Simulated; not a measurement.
# A breaking trace: 1-atom Al bridge, between Al (111) faces with pyramids, part 6 of 7

When does the contact break, and what does it conduct before?

DFT PBE, plane waves, PAW; relaxation of a junction, electrodes held but for their tips (the session's first sound run).

So far, conductance of the junction (G₀): step 3 (the open system, displacement 0 Å) 1.01; step 7 (displacement 0.6 Å) 1.09; step 9 (displacement 0.9 Å) 0.987; step 11 (displacement 1.2 Å) 0.590; step 13 (displacement 1.5 Å) 0.344.

**15. The open system, displacement 1.9 Å**

This step: DFT PBE, plane waves, PAW; transmission of a junction between electrodes.

The transmission is computed for this geometry in the same way.

input.yaml reads:

```yaml
crystal:
  lattice:
    - [8.570134188, 0.0, 0.0]
    - [4.285067094, 7.4219539206, 0.0]
    - [0.0, 0.0, 27.7079869883]
  atoms:
    - { symbol: Al, position: [0.722222222, 0.722222222, 0.0] }
    - { symbol: Al, position: [0.722222222, 0.055555556, 0.0] }
    - { symbol: Al, position: [0.722222222, 0.388888889, 0.0] }
    - { symbol: Al, position: [0.055555556, 0.722222222, 0.0] }
    - { symbol: Al, position: [0.0555555557, 0.0555555557, 0.0] }
    - { symbol: Al, position: [0.0555555557, 0.3888888887, 0.0] }
    - { symbol: Al, position: [0.388888889, 0.722222222, 0.0] }
    - { symbol: Al, position: [0.3888888887, 0.0555555557, 0.0] }
    - { symbol: Al, position: [0.388888889, 0.388888889, 0.0] }
    - { symbol: Al, position: [0.8333333333, 0.8333333333, 0.084181327] }
    - { symbol: Al, position: [0.833333333, 0.166666667, 0.084181327] }
    - { symbol: Al, position: [0.833333333, 0.5, 0.084181327] }
    - { symbol: Al, position: [0.166666667, 0.833333333, 0.084181327] }
    - { symbol: Al, position: [0.1666666667, 0.1666666667, 0.084181327] }
    - { symbol: Al, position: [0.166666667, 0.5, 0.084181327] }
    - { symbol: Al, position: [0.5, 0.833333333, 0.084181327] }
    - { symbol: Al, position: [0.5, 0.166666667, 0.084181327] }
    - { symbol: Al, position: [0.5, 0.5, 0.084181327] }
    - { symbol: Al, position: [0.9444444442, 0.9444444442, 0.168362652] }
    - { symbol: Al, position: [0.944444444, 0.277777778, 0.168362652] }
    - { symbol: Al, position: [0.9444444442, 0.6111111117, 0.168362652] }
    - { symbol: Al, position: [0.277777778, 0.944444444, 0.168362652] }
    - { symbol: Al, position: [0.277777778, 0.277777778, 0.168362652] }
    - { symbol: Al, position: [0.277777778, 0.611111111, 0.168362652] }
    - { symbol: Al, position: [0.6111111117, 0.9444444442, 0.168362652] }
    - { symbol: Al, position: [0.611111111, 0.277777778, 0.168362652] }
    - { symbol: Al, position: [0.611111111, 0.611111111, 0.168362652] }
    - { symbol: Al, position: [0.3876123098, 0.3876123098, 0.245903467] }
    - { symbol: Al, position: [0.7247753804, 0.3876123098, 0.245903467] }
    - { symbol: Al, position: [0.3876123098, 0.7247753804, 0.245903467] }
    - { symbol: Al, position: [0.5, 0.5, 0.3195205773] }
    - { symbol: Al, position: [0.5, 0.5, 0.4180393748] }
    - { symbol: Al, position: [0.5, 0.5, 0.5927643102] }
    - { symbol: Al, position: [0.6119724653, 0.6119724653, 0.6693988387] }
    - { symbol: Al, position: [0.2760550693, 0.6119724653, 0.6693988387] }
    - { symbol: Al, position: [0.6119724653, 0.2760550693, 0.6693988387] }
    - { symbol: Al, position: [0.388888889, 0.388888889, 0.747456021] }
    - { symbol: Al, position: [0.388888889, 0.722222222, 0.747456021] }
    - { symbol: Al, position: [0.3888888887, 0.0555555557, 0.747456021] }
    - { symbol: Al, position: [0.722222222, 0.388888889, 0.747456021] }
    - { symbol: Al, position: [0.722222222, 0.722222222, 0.747456021] }
    - { symbol: Al, position: [0.722222222, 0.055555556, 0.747456021] }
    - { symbol: Al, position: [0.0555555557, 0.3888888887, 0.747456021] }
    - { symbol: Al, position: [0.055555556, 0.722222222, 0.747456021] }
    - { symbol: Al, position: [0.0555555557, 0.0555555557, 0.747456021] }
    - { symbol: Al, position: [0.5, 0.5, 0.831637348] }
    - { symbol: Al, position: [0.5, 0.833333333, 0.831637348] }
    - { symbol: Al, position: [0.5, 0.166666667, 0.831637348] }
    - { symbol: Al, position: [0.833333333, 0.5, 0.831637348] }
    - { symbol: Al, position: [0.8333333333, 0.8333333333, 0.831637348] }
    - { symbol: Al, position: [0.833333333, 0.166666667, 0.831637348] }
    - { symbol: Al, position: [0.166666667, 0.5, 0.831637348] }
    - { symbol: Al, position: [0.166666667, 0.833333333, 0.831637348] }
    - { symbol: Al, position: [0.1666666667, 0.1666666667, 0.831637348] }
    - { symbol: Al, position: [0.611111111, 0.611111111, 0.915818673] }
    - { symbol: Al, position: [0.6111111117, 0.9444444442, 0.915818673] }
    - { symbol: Al, position: [0.611111111, 0.277777778, 0.915818673] }
    - { symbol: Al, position: [0.9444444442, 0.6111111117, 0.915818673] }
    - { symbol: Al, position: [0.9444444442, 0.9444444442, 0.915818673] }
    - { symbol: Al, position: [0.944444444, 0.277777778, 0.915818673] }
    - { symbol: Al, position: [0.277777778, 0.611111111, 0.915818673] }
    - { symbol: Al, position: [0.277777778, 0.944444444, 0.915818673] }
    - { symbol: Al, position: [0.277777778, 0.277777778, 0.915818673] }
kpoints:
  mp_grid: { grid: [4, 4, 1] }
scf:
  occupations: { method: fermi_dirac, width: 0.1 }
hamiltonian:
  xc: pbe
output:
  transmission:
    leads: [[54, 0]]
    e_range: [-0.42, 0.42]
    de: 0.035
    kmesh: [4, 4]
  write_potential: true
  write_density: true
  volumetric_format: npy
```

Run with:

```console
$ dft run input.yaml --threads 16 --pin off --max-ram 61440MiB --backend cuda --events-out ev --progress --plain --runs-dir out --max-vram 78GiB
```

Numbers of over 12 decimals in the logs are rounded to 6 here.

The program printed:

```text
[...]
Crystal: 63 atoms, lattice volume = 1762.426 Å³
Basis set: ecut = 420 eV, 34551 PW (Γ)
Bands: 158, of which v1, the nominal top of the filled ones, is band 95 counted from 1 (94 counted from 0)
Symmetry: 6 space group operations
[...]
k-points: 4 of 16 (time reversal used)
[...]
SCF converged after 8 iterations
[...]
--- Transmission ---
  basis      : 559 plane waves across, 35 finite elements along
  points     : 4, standing for a mesh of 4 x 4
  on the GPU : 4 of these points
[...]
filled         : 0.8 meV under the level at which it is neutral
    channels       : 1.206250e1 a spin
[...]
junction   : crystal 0 to crystal 0, -0.47 to 24.91 Å
    transmission   : 1.598678e-1 a spin
[...]
resistance     : 5.0511e-2 Ω µm² beyond half of each lead's own
```

Run time: 38 s. Hardware: 1 × NVIDIA GB200 with 16 threads of Arm Neoverse V2, shared host; peak memory 4.8 GiB.

Transmission, one spin against energy, zero at the Fermi level:

energy (eV), transmission, one spin and a bar from the least value:
```
   -0.420      0.230 ##############################
   -0.385      0.224 ############################
   -0.350      0.214 #########################
   -0.315      0.210 ########################
   -0.280      0.201 #####################
   -0.245      0.196 ####################
   -0.210      0.188 ##################
   -0.175      0.183 ################
   -0.140      0.178 ###############
   -0.105      0.179 ###############
   -0.070      0.179 ###############
   -0.035      0.172 #############
    0.000      0.160 #########
    0.035      0.150 #######
    0.070      0.144 #####
    0.105      0.139 ###
    0.140      0.136 ###
    0.175      0.135 ##
    0.210      0.136 ###
    0.245      0.136 ##
    0.280      0.136 ##
    0.315      0.137 ###
    0.350      0.132 #
    0.385      0.129 
    0.420      0.128
```

The conductance is 0.160 G₀. The conductance is 0.47 times that of the last run that gave one. The lead's Hamiltonian steps by 23.1 meV, which the program lets pass, though it counts in the error estimate. The largest term of the program's error estimate is 33 %, from band edges of the leads and from resonances.

**16. Relaxing the junction, displacement 2.4 Å**

This step: DFT PBE, plane waves, PAW; relaxation of a junction, electrodes held but for their tips.

The electrodes are moved to a displacement of 2.4 Å, starting from the last relaxed geometry, with the added length put in thirds behind each tip atom and into one gap between the tips; the free atoms then relax.

The cell differs from the one that the last finished run ended in (c 27.708 → 28.208 Å).

input.yaml reads:

```yaml
crystal:
  lattice:
    - [8.570134188, 0.0, 0.0]
    - [4.285067094, 7.4219539206, 0.0]
    - [0.0, 0.0, 28.2079869883]
  atoms:
    - { symbol: Al, position: [0.722222222, 0.722222222, 0.0] }
    - { symbol: Al, position: [0.722222222, 0.055555556, 0.0] }
    - { symbol: Al, position: [0.722222222, 0.388888889, 0.0] }
    - { symbol: Al, position: [0.055555556, 0.722222222, 0.0] }
    - { symbol: Al, position: [0.055555556, 0.055555556, 0.0] }
    - { symbol: Al, position: [0.055555556, 0.388888889, 0.0] }
    - { symbol: Al, position: [0.388888889, 0.722222222, 0.0] }
    - { symbol: Al, position: [0.388888889, 0.055555556, 0.0] }
    - { symbol: Al, position: [0.388888889, 0.388888889, 0.0] }
    - { symbol: Al, position: [0.833333333, 0.833333333, 0.082689173] }
    - { symbol: Al, position: [0.833333333, 0.166666667, 0.082689173] }
    - { symbol: Al, position: [0.833333333, 0.5, 0.082689173] }
    - { symbol: Al, position: [0.166666667, 0.833333333, 0.082689173] }
    - { symbol: Al, position: [0.166666667, 0.166666667, 0.082689173] }
    - { symbol: Al, position: [0.166666667, 0.5, 0.082689173] }
    - { symbol: Al, position: [0.5, 0.833333333, 0.082689173] }
    - { symbol: Al, position: [0.5, 0.166666667, 0.082689173] }
    - { symbol: Al, position: [0.5, 0.5, 0.082689173] }
    - { symbol: Al, position: [0.944444444, 0.944444444, 0.165378344] }
    - { symbol: Al, position: [0.944444444, 0.277777778, 0.165378344] }
    - { symbol: Al, position: [0.944444444, 0.611111112, 0.165378344] }
    - { symbol: Al, position: [0.277777778, 0.944444444, 0.165378344] }
    - { symbol: Al, position: [0.277777778, 0.277777778, 0.165378344] }
    - { symbol: Al, position: [0.277777778, 0.611111111, 0.165378344] }
    - { symbol: Al, position: [0.611111112, 0.944444444, 0.165378344] }
    - { symbol: Al, position: [0.611111111, 0.277777778, 0.165378344] }
    - { symbol: Al, position: [0.611111111, 0.611111111, 0.165378344] }
    - { symbol: Al, position: [0.38761231, 0.38761231, 0.241544711] }
    - { symbol: Al, position: [0.72477538, 0.38761231, 0.241544711] }
    - { symbol: Al, position: [0.38761231, 0.72477538, 0.241544711] }
    - { symbol: Al, position: [0.5, 0.5, 0.319765415] }
    - { symbol: Al, position: [0.5, 0.5, 0.41653792] }
    - { symbol: Al, position: [0.5, 0.5, 0.594074265] }
    - { symbol: Al, position: [0.611972465, 0.611972465, 0.675258902] }
    - { symbol: Al, position: [0.276055069, 0.611972465, 0.675258902] }
    - { symbol: Al, position: [0.611972465, 0.276055069, 0.675258902] }
    - { symbol: Al, position: [0.388888889, 0.388888889, 0.751932483] }
    - { symbol: Al, position: [0.388888889, 0.722222222, 0.751932483] }
    - { symbol: Al, position: [0.388888889, 0.055555556, 0.751932483] }
    - { symbol: Al, position: [0.722222222, 0.388888889, 0.751932483] }
    - { symbol: Al, position: [0.722222222, 0.722222222, 0.751932483] }
    - { symbol: Al, position: [0.722222222, 0.055555556, 0.751932483] }
    - { symbol: Al, position: [0.055555556, 0.388888889, 0.751932483] }
    - { symbol: Al, position: [0.055555556, 0.722222222, 0.751932483] }
    - { symbol: Al, position: [0.055555556, 0.055555556, 0.751932483] }
    - { symbol: Al, position: [0.5, 0.5, 0.834621656] }
    - { symbol: Al, position: [0.5, 0.833333333, 0.834621656] }
    - { symbol: Al, position: [0.5, 0.166666667, 0.834621656] }
    - { symbol: Al, position: [0.833333333, 0.5, 0.834621656] }
    - { symbol: Al, position: [0.833333333, 0.833333333, 0.834621656] }
    - { symbol: Al, position: [0.833333333, 0.166666667, 0.834621656] }
    - { symbol: Al, position: [0.166666667, 0.5, 0.834621656] }
    - { symbol: Al, position: [0.166666667, 0.833333333, 0.834621656] }
    - { symbol: Al, position: [0.166666667, 0.166666667, 0.834621656] }
    - { symbol: Al, position: [0.611111111, 0.611111111, 0.917310827] }
    - { symbol: Al, position: [0.611111112, 0.944444444, 0.917310827] }
    - { symbol: Al, position: [0.611111111, 0.277777778, 0.917310827] }
    - { symbol: Al, position: [0.944444444, 0.611111112, 0.917310827] }
    - { symbol: Al, position: [0.944444444, 0.944444444, 0.917310827] }
    - { symbol: Al, position: [0.944444444, 0.277777778, 0.917310827] }
    - { symbol: Al, position: [0.277777778, 0.611111111, 0.917310827] }
    - { symbol: Al, position: [0.277777778, 0.944444444, 0.917310827] }
    - { symbol: Al, position: [0.277777778, 0.277777778, 0.917310827] }
kpoints:
  mp_grid: { grid: [2, 2, 1] }
scf:
  occupations: { method: fermi_dirac, width: 0.1 }
hamiltonian:
  xc: pbe
relax:
  constraints:
    - { sites: [0, 1, 2, 3, 4, 5, 6, 7, 8, 9, 10, 11, 12, 13, 14, 15, 16, 17, 18, 19, 20, 21, 22, 23, 24, 25, 26, 36, 37, 38, 39, 40, 41, 42, 43, 44, 45, 46, 47, 48, 49, 50, 51, 52, 53, 54, 55, 56, 57, 58, 59, 60, 61, 62] }
  f_tol: 0.05
  max_steps: 45
```

The program printed:

```text
[...]
Crystal: 63 atoms, lattice volume = 1794.229 Å³
Basis set: ecut = 420 eV, 35129 PW (Γ), exchange–correlation on 120×120×384 points (8 copies of the dense FFT grid, shifted against one another)
Bands: 158, of which v1, the nominal top of the filled ones, is band 95 counted from 1 (94 counted from 0)
Symmetry: 6 space group operations
[...]
k-points: 2 of 4
[...]
- { symbol: Al, position: [0.055556, 0.055556, 0.0] }
    - { symbol: Al, position: [0.055556, 0.388889, 0.0] }
    - { symbol: Al, position: [0.388888889, 0.722222, 0.0] }
    - { symbol: Al, position: [0.388889, 0.055556, 0.0] }
    - { symbol: Al, position: [0.388889, 0.388889, 0.0] }
    - { symbol: Al, position: [0.833333, 0.833333, 0.082689] }
[...]
- { symbol: Al, position: [0.944444, 0.277777778, 0.917311] }
    - { symbol: Al, position: [0.277778, 0.611111, 0.917311] }
    - { symbol: Al, position: [0.277777778, 0.944444, 0.917311] }
    - { symbol: Al, position: [0.277778, 0.277777778, 0.917311] }
[key lines of the parts left out:]
SCF converged after 6 iterations
```

Run time: 2.4 s. Hardware: 1 × NVIDIA GB200 with 16 threads; peak memory 1.3 GiB.

The largest force component on a free atom ends at 0.016 eV/Å, under the limit of 0.05. The apex atoms end 8.11 Å apart, and their nearest bridge atoms lie at 2.72 Å (Al–Al) and 5.38 Å (Al–Al).

**17. Side by side**

Times are for 1 × NVIDIA GB200 with 16 threads of Arm Neoverse V2, shared host. Results by setting:

| no. | displacement (Å) | energy at zero smearing less the lowest (eV) | time | memory (GiB) |
| --- | --- | --- | --- | --- |
| 1 | 0 | 0 | 2.5 s | 1.3 |
| 2 | 0.3 | 0.1538 | 1.9 s | 1.3 |
| 3 | 0.6 | 0.3244 | 1.9 s | 1.4 |
| 4 | 0.9 | 0.5017 | 2.3 s | 1.3 |
| 5 | 1.2 | 0.6323 | 3.5 s | 1.3 |
| 6 | 1.5 | 0.7218 | 2.5 s | 1.4 |
| 7 | 1.9 | 0.7985 | 2.1 s | 1.3 |
| 8 | 2.4 | 0.8532 | 2.4 s | 1.3 |

(Part 6 of 7 ends here.)

[Logs are printed without paths, hosts, clocks, repeated set-up lines and the standing remarks that a program may print on its own settings, such as how far it seeks lower states.]

[Hosts, paths, dates, database ids (printed as entryN), source tags and the programs' standing remarks are cut or masked in the printed files.]
